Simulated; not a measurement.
# Y/SnS2/Y: the effect of an inserted layer, part 4 of 6

Aim: how does a layer inserted at one face change the conductance of Y/SnS2/Y? Both electrodes are Y hcp(0001); the barrier is SnS2 1T layers (two layers in the relaxed core). In the first transport cell, after relaxation, the nearest pair of electrode and barrier is Y–S at 2.57 Å, along the normal, at the lower face and Y–S at 2.57 Å, along the normal, at the upper one. Added layers are forced onto the same net, whatever their own spacing. All share a net of side 3.68 Å, which strains the lower electrode by +0.5 % and the barrier by +0.0 %, against typed lattice constants near PBE's. The first steps treat the bulk electrodes alone.

PBE+D3(BJ) DFT, plane waves, PAW files (the session's first sound run).

So far, transmission at the Fermi level (a spin, zone mean): step 4 (transmission over a wide range of energy, inserted clean, atomic planes in the …) 0.267; step 5 (conductance, inserted clean, atomic planes in the barrier 6) 0.297. Also channels of the lower lead: step 4 1.54; step 5 1.51.

## 6. Relaxing the interfaces, 15 atoms, inserted 1 monolayer of Ag at the left face

This step: PBE+D3(BJ) DFT, plane waves, PAW files.

System of this step: Y/1 monolayer of Ag/SnS2/Y. The cell holds 15 atoms: 8 Y, 1 Ag, 4 S and 2 Sn. Its edges and angles: a = 3.680 Å, b = 3.680 Å, c = 50.259 Å, α = 90.0°, β = 90.0°, γ = 120.0°. Vacuum lies along c.

The new interface needs a relaxation of its own, since bond lengths at the faces set the dipole and the overlap. A short slab in vacuum serves: only the barrier and the layers next to it are taken over, and later cells can add or drop layers in the barrier's middle. The dipole correction removes the field that unlike faces would set up across the vacuum. Dispersion is added because the sheets are held by van der Waals forces.

input.yaml

```yaml
crystal:
  lattice:
    - [3.68, 0.0, 0.0]
    - [-1.84, 3.1869734859, 0.0]
    - [0.0, 0.0, 50.2593395699]
  atoms:
    - { symbol: "Y", position: [0.33333333, 0.66666667, 0.1591743956] }
    - { symbol: "Y", position: [0.0, 0.0, 0.2153660559] }
    - { symbol: "Y", position: [0.33333333, 0.66666667, 0.2715577163] }
    - { symbol: "Y", position: [0.0, 0.0, 0.3277493766] }
    - { symbol: Ag, position: [0.33333333, 0.66666667, 0.3805635434] }
    - { symbol: S, position: [0.33333333, 0.66666667, 0.4382642618] }
    - { symbol: Sn, position: [0.0, 0.0, 0.467711525] }
    - { symbol: S, position: [0.66666667, 0.33333333, 0.4971587882] }
    - { symbol: S, position: [0.33333333, 0.66666667, 0.5556553786] }
    - { symbol: Sn, position: [0.0, 0.0, 0.5851026418] }
    - { symbol: S, position: [0.66666667, 0.33333333, 0.614549905] }
    - { symbol: "Y", position: [0.66666667, 0.33333333, 0.6722506234] }
    - { symbol: "Y", position: [0.0, 0.0, 0.7284422837] }
    - { symbol: "Y", position: [0.66666667, 0.33333333, 0.7846339441] }
    - { symbol: "Y", position: [0.0, 0.0, 0.8408256044] }
kpoints:
  mp_grid: { grid: [8, 8, 1] }
scf:
  occupations: { method: fermi_dirac, width: 0.1 }
  max_iter: 150
hamiltonian:
  xc: pbe
  dispersion: d3bj
efield:
  axis: 3
  dipole_correction: true
relax:
  f_tol: 0.04
  max_steps: 60
output:
  forces: true
```

Run with:

```sh
dft run input.yaml --threads 4 --pin off --max-ram 10240MiB --backend cpu --events-out ev --progress --plain --runs-dir out
```

Numbers of over 12 decimals in the logs are rounded to 6 here.

Output:

```text
[...]
Crystal: 15 atoms, lattice volume = 589.445 Å³
Basis set: ecut = 420 eV, 11495 PW (Γ), exchange–correlation on 50×50×720 points (8 copies of the dense FFT grid, shifted against one another)
Bands: 96, of which v1, the nominal top of the filled ones, is band 80 counted from 1 (79 counted from 0)
Symmetry: 6 space group operations
[...]
k-points: 10 of 64 (time reversal used)
[...]
SCF iter   1: F=—  HF=-54042.666351 eV  |F-HF|=—  |Δ(HF+E_count)|=         —  Δρ=1.13e-2  dr2=1.89e2  ethr=1.77e-3  p=-0.021 e·Å  D=-6.55e-3 V/Å  ΔV_dip=0.33 eV  dr2_dipole=1.97e2  V_vac-E_F(+/−)=3.37/3.04 eV  ⟨swp⟩=9.0  Hψ=3919  notcnv=0
[...]
SCF iter   8: F=-54041.996427 eV  HF=-54041.996435 eV  |F-HF|=7.52e-6  |Δ(HF+E_count)|=   1.13e-6  Δρ=1.24e-5  dr2=7.55e-6  ethr=2.52e-8  p=-0.000 e·Å  D=-1.51e-4 V/Å  ΔV_dip=0.01 eV  dr2_dipole=1.84e-6  V_vac-E_F(+/−)=3.34/3.34 eV  ⟨swp⟩=4.2  Hψ=2919  notcnv=0
[...]
SCF 1 converged in 8 iterations: F = -54041.996427 eV  dr2 = 7.55e-6
[...]
relax step   1: F+E_penalty+E_count = -54041.99642723 eV  Δ(F+E_penalty+E_count) = +0.000e0 eV  max|allowed force component| = 1.607e0 eV/Å  Δτ_max = 0.0000 Å  (8 SCF iters, dr2 threshold 4.00e-5 eV, accepted)
[...]
SCF iter   1: F=—  HF=-54042.610098 eV  |F-HF|=—  |Δ(HF+E_count)|=         —  Δρ=6.91e-3  dr2=1.30e1  ethr=3.10e-3  p=-0.000 e·Å  D=-1.51e-4 V/Å  ΔV_dip=0.01 eV  dr2_dipole=7.46e0  V_vac-E_F(+/−)=3.36/3.36 eV  ⟨swp⟩=5.8  Hψ=2336  notcnv=0
[...]
SCF iter   6: F=-54042.420327 eV  HF=-54042.420385 eV  |F-HF|=5.75e-5  |Δ(HF+E_count)|=   3.76e-5  Δρ=7.76e-5  dr2=9.90e-5  ethr=6.29e-8  p=-0.001 e·Å  D=-2.05e-4 V/Å  ΔV_dip=0.01 eV  dr2_dipole=6.78e-7  V_vac-E_F(+/−)=3.33/3.31 eV  ⟨swp⟩=4.2  Hψ=3970  notcnv=0
[...]
SCF 2 converged in 6 iterations: F = -54042.420327 eV  dr2 = 9.90e-5
relax step   2: F+E_penalty+E_count = -54042.42032722 eV  Δ(F+E_penalty+E_count) = -4.239e-1 eV  max|allowed force component| = 5.470e-1 eV/Å  Δτ_max = 0.1949 Å  (6 SCF iters, dr2 threshold 1.00e-4 eV, accepted)
SCF iter   1: F=—  HF=-54042.664938 eV  |F-HF|=—  |Δ(HF+E_count)|=         —  Δρ=7.41e-3  dr2=7.18e0  ethr=3.10e-3  p=-0.001 e·Å  D=-2.05e-4 V/Å  ΔV_dip=0.01 eV  dr2_dipole=2.03e0  V_vac-E_F(+/−)=3.31/3.30 eV  ⟨swp⟩=5.1  Hψ=2539  notcnv=0
[...]
SCF iter   8: F=-54042.519963 eV  HF=-54042.519970 eV  |F-HF|=6.95e-6  |Δ(HF+E_count)|=   5.11e-7  Δρ=1.02e-5  dr2=6.95e-6  ethr=1.18e-8  p=-0.001 e·Å  D=-2.11e-4 V/Å  ΔV_dip=0.01 eV  dr2_dipole=1.14e-6  V_vac-E_F(+/−)=3.33/3.32 eV  ⟨swp⟩=4.6  Hψ=2990  notcnv=0
[...]
SCF 3 converged in 8 iterations: F = -54042.519963 eV  dr2 = 6.95e-6
relax step   3: F+E_penalty+E_count = -54042.51996325 eV  Δ(F+E_penalty+E_count) = -9.964e-2 eV  max|allowed force component| = 8.424e-1 eV/Å  Δτ_max = 0.1942 Å  (8 SCF iters, dr2 threshold 1.87e-5 eV, accepted)
[...]
relax step   4: F+E_penalty+E_count = -54042.61505893 eV  Δ(F+E_penalty+E_count) = -9.510e-2 eV  max|allowed force component| = 2.212e-1 eV/Å  Δτ_max = 0.1943 Å  (6 SCF iters, dr2 threshold 8.22e-5 eV, accepted)
[...]
relax step   5: F+E_penalty+E_count = -54042.64214422 eV  Δ(F+E_penalty+E_count) = -2.709e-2 eV  max|allowed force component| = 1.147e-1 eV/Å  Δτ_max = 0.1949 Å  (9 SCF iters, dr2 threshold 3.37e-6 eV, accepted)
[...]
relax step   6: F+E_penalty+E_count = -54042.65111564 eV  Δ(F+E_penalty+E_count) = -8.971e-3 eV  max|allowed force component| = 1.152e-1 eV/Å  Δτ_max = 0.1473 Å  (10 SCF iters, accepted)
[...]
relax step   7: F+E_penalty+E_count = -54042.65236739 eV  Δ(F+E_penalty+E_count) = -1.252e-3 eV  max|allowed force component| = 1.454e-2 eV/Å  Δτ_max = 0.0309 Å  (6 SCF iters, dr2 threshold 3.57e-6 eV, accepted)
[...]
SCF iter   4: F=-54042.652368 eV  HF=-54042.652368 eV  |F-HF|=2.78e-8  |Δ(HF+E_count)|=   6.90e-9  Δρ=1.46e-6  dr2=3.76e-8  ethr=6.29e-11  p=-0.001 e·Å  D=-2.91e-4 V/Å  ΔV_dip=0.01 eV  dr2_dipole=1.46e-9  V_vac-E_F(+/−)=3.34/3.32 eV  ⟨swp⟩=4.2  Hψ=2905  notcnv=0
[...]
SCF 8 converged in 4 iterations: F = -54042.652368 eV  dr2 = 3.76e-8
relax step   8: F+E_penalty+E_count = -54042.65236793 eV  Δ(F+E_penalty+E_count) = -5.422e-7 eV  max|allowed force component| = 1.452e-2 eV/Å  Δτ_max = 0.0000 Å  (4 SCF iters, accepted)
SCF converged after 4 iterations
Free energy (F): -54042.652368 eV
[...]
Internal energy: -54042.030467 eV  (E = F + TS)
E sigma→0 (E₀):  -54042.341418 eV
Entropy (-TS):   -0.621901 eV (-41.460 meV/atom)
Fermi energy:    5.603631 eV
Dipole field:    D = -0.000261 V/Å  (p = -0.000850 e·Å, saw-weighted, corrected)
Work function:   Φ+ = 3.3387 eV   Φ− = 3.3259 eV
[...]
--- Forces (eV/Å), atoms counted from 1 ---
  atom   1  Y      0.00000000     0.00000000    -0.00118096
  atom   2  Y     -0.00000000    -0.00000000     0.00101441
  atom   3  Y      0.00000000     0.00000000    -0.00246156
  atom   4  Y      0.00000000     0.00000000    -0.00201416
  atom   5  Ag     0.00000000     0.00000000     0.00296164
  atom   6  S      0.00000000     0.00000000     0.00290527
  atom   7  Sn    -0.00000000    -0.00000000    -0.01071741
  atom   8  S     -0.00000000    -0.00000000     0.01451748
  atom   9  S      0.00000000    -0.00000000    -0.00631175
  atom  10  Sn     0.00000000     0.00000000    -0.00417550
  atom  11  S     -0.00000000    -0.00000000    -0.00072986
  atom  12  Y     -0.00000000    -0.00000000    -0.00062808
  atom  13  Y      0.00000000     0.00000000     0.00745437
  atom  14  Y     -0.00000000    -0.00000000     0.00018137
  atom  15  Y      0.00000000     0.00000000    -0.00084729
  max |Σ_I F_I| component: 3.20e-5 eV/Å
--- Relaxed structure (8 steps of the walk, 8 accepted, 0 SCFs on fresh bases) ---
  F+E_penalty+E_count = -54042.65236793 eV   max|allowed force component| = 1.452e-2 eV/Å
  atoms:
    - { symbol: Y, position: [0.333333, 0.666667, 0.174478] }
    - { symbol: Y, position: [-1.1605649444040585e-17, -1.7270135943208997e-17, 0.228865] }
    - { symbol: Y, position: [0.333333, 0.666667, 0.284245] }
[...]
- { symbol: Ag, position: [0.333333, 0.666667, 0.384366] }
    - { symbol: S, position: [0.333333, 0.666667, 0.434355] }
    - { symbol: Sn, position: [-3.622883191482934e-17, -1.7270135943208994e-17, 0.464971] }
    - { symbol: S, position: [0.666667, 0.333333, 0.494052] }
    - { symbol: S, position: [0.333333, 0.666667, 0.550692] }
    - { symbol: Sn, position: [-4.009366133446613e-17, -1.7270135943209e-17, 0.579813] }
    - { symbol: S, position: [0.666667, 0.333333, 0.612722] }
    - { symbol: Y, position: [0.666667, 0.333333, 0.663928] }
    - { symbol: Y, position: [-4.51493496068744e-17, -1.7270135943209003e-17, 0.719818] }
    - { symbol: Y, position: [0.666667, 0.333333, 0.775484] }
    - { symbol: Y, position: [-4.886255337531841e-17, -1.727013594320901e-17, 0.829753] }
```

The job ended after 85 s (4 threads of Arm Neoverse V2, shared host; peak memory 1.6 GiB; 5.6 min of CPU time).

This run has no spin polarisation although its electron count is odd.

The steps of the relaxation:

```
step  energy less that of the first step (eV)  largest force component (eV/Å)
   1                                   0.0000                          1.6071
   2                                  -0.4239                          0.5470
   3                                  -0.5235                          0.8424
   4                                  -0.6186                          0.2212
   5                                  -0.6457                          0.1147
   6                                  -0.6547                          0.1152
   7                                  -0.6559                          0.0145
   8                                  -0.6559                          0.0145
```

Forces are held to the 6 operations that the run works with; a distortion that breaks them can't arise in this run.

The atoms that moved most (Å):

```
atom     dx     dy      dz  length
  Y1  0.000  0.000   0.769   0.769
  Y4  0.000  0.000   0.689   0.689
  Y2  0.000  0.000   0.678   0.678
  Y3  0.000  0.000   0.638   0.638
 Y15  0.000  0.000  -0.557   0.557
 Y14  0.000  0.000  -0.460   0.460
 Y13  0.000  0.000  -0.433   0.433
 Y12  0.000  0.000  -0.418   0.418
```

The relaxed structure:

```xyz
15
Lattice="3.6800 0.0000 0.0000 -1.8400 3.1870 0.0000 0.0000 0.0000 50.2593" Properties=species:S:1:pos:R:3
Y     0.0000    2.1246    8.7691
Y     0.0000    0.0000   11.5026
Y     0.0000    2.1246   14.2860
Y     0.0000    0.0000   17.1617
Ag    0.0000    2.1246   19.3180
S     0.0000    2.1246   21.8304
Sn    0.0000    0.0000   23.3691
S     1.8400    1.0623   24.8307
S     0.0000    2.1246   27.6774
Sn    0.0000    0.0000   29.1410
S     1.8400    1.0623   30.7950
Y     1.8400    1.0623   33.3686
Y     0.0000    0.0000   36.1776
Y     1.8400    1.0623   38.9753
Y     0.0000    0.0000   41.7028
```

Numbers from this step:

```yaml
free_energy: -54042.6524 eV
fermi_energy: 5.604 eV
```

The largest force component on a free atom ends at 0.015 eV/Å. At one or more of this run's solves the program warned of density in the dipole ramp over its bound, where dipole, forces and levels can be off.

(Part 4 of 6 ends here.)

[Logs are printed without paths, hosts, clocks, repeated set-up lines and the standing remarks that a program may print on its own settings, such as how far it seeks lower states.]

[Hosts, paths, dates, database ids (printed as entryN), source tags and the programs' standing remarks are cut or masked in the printed files.]
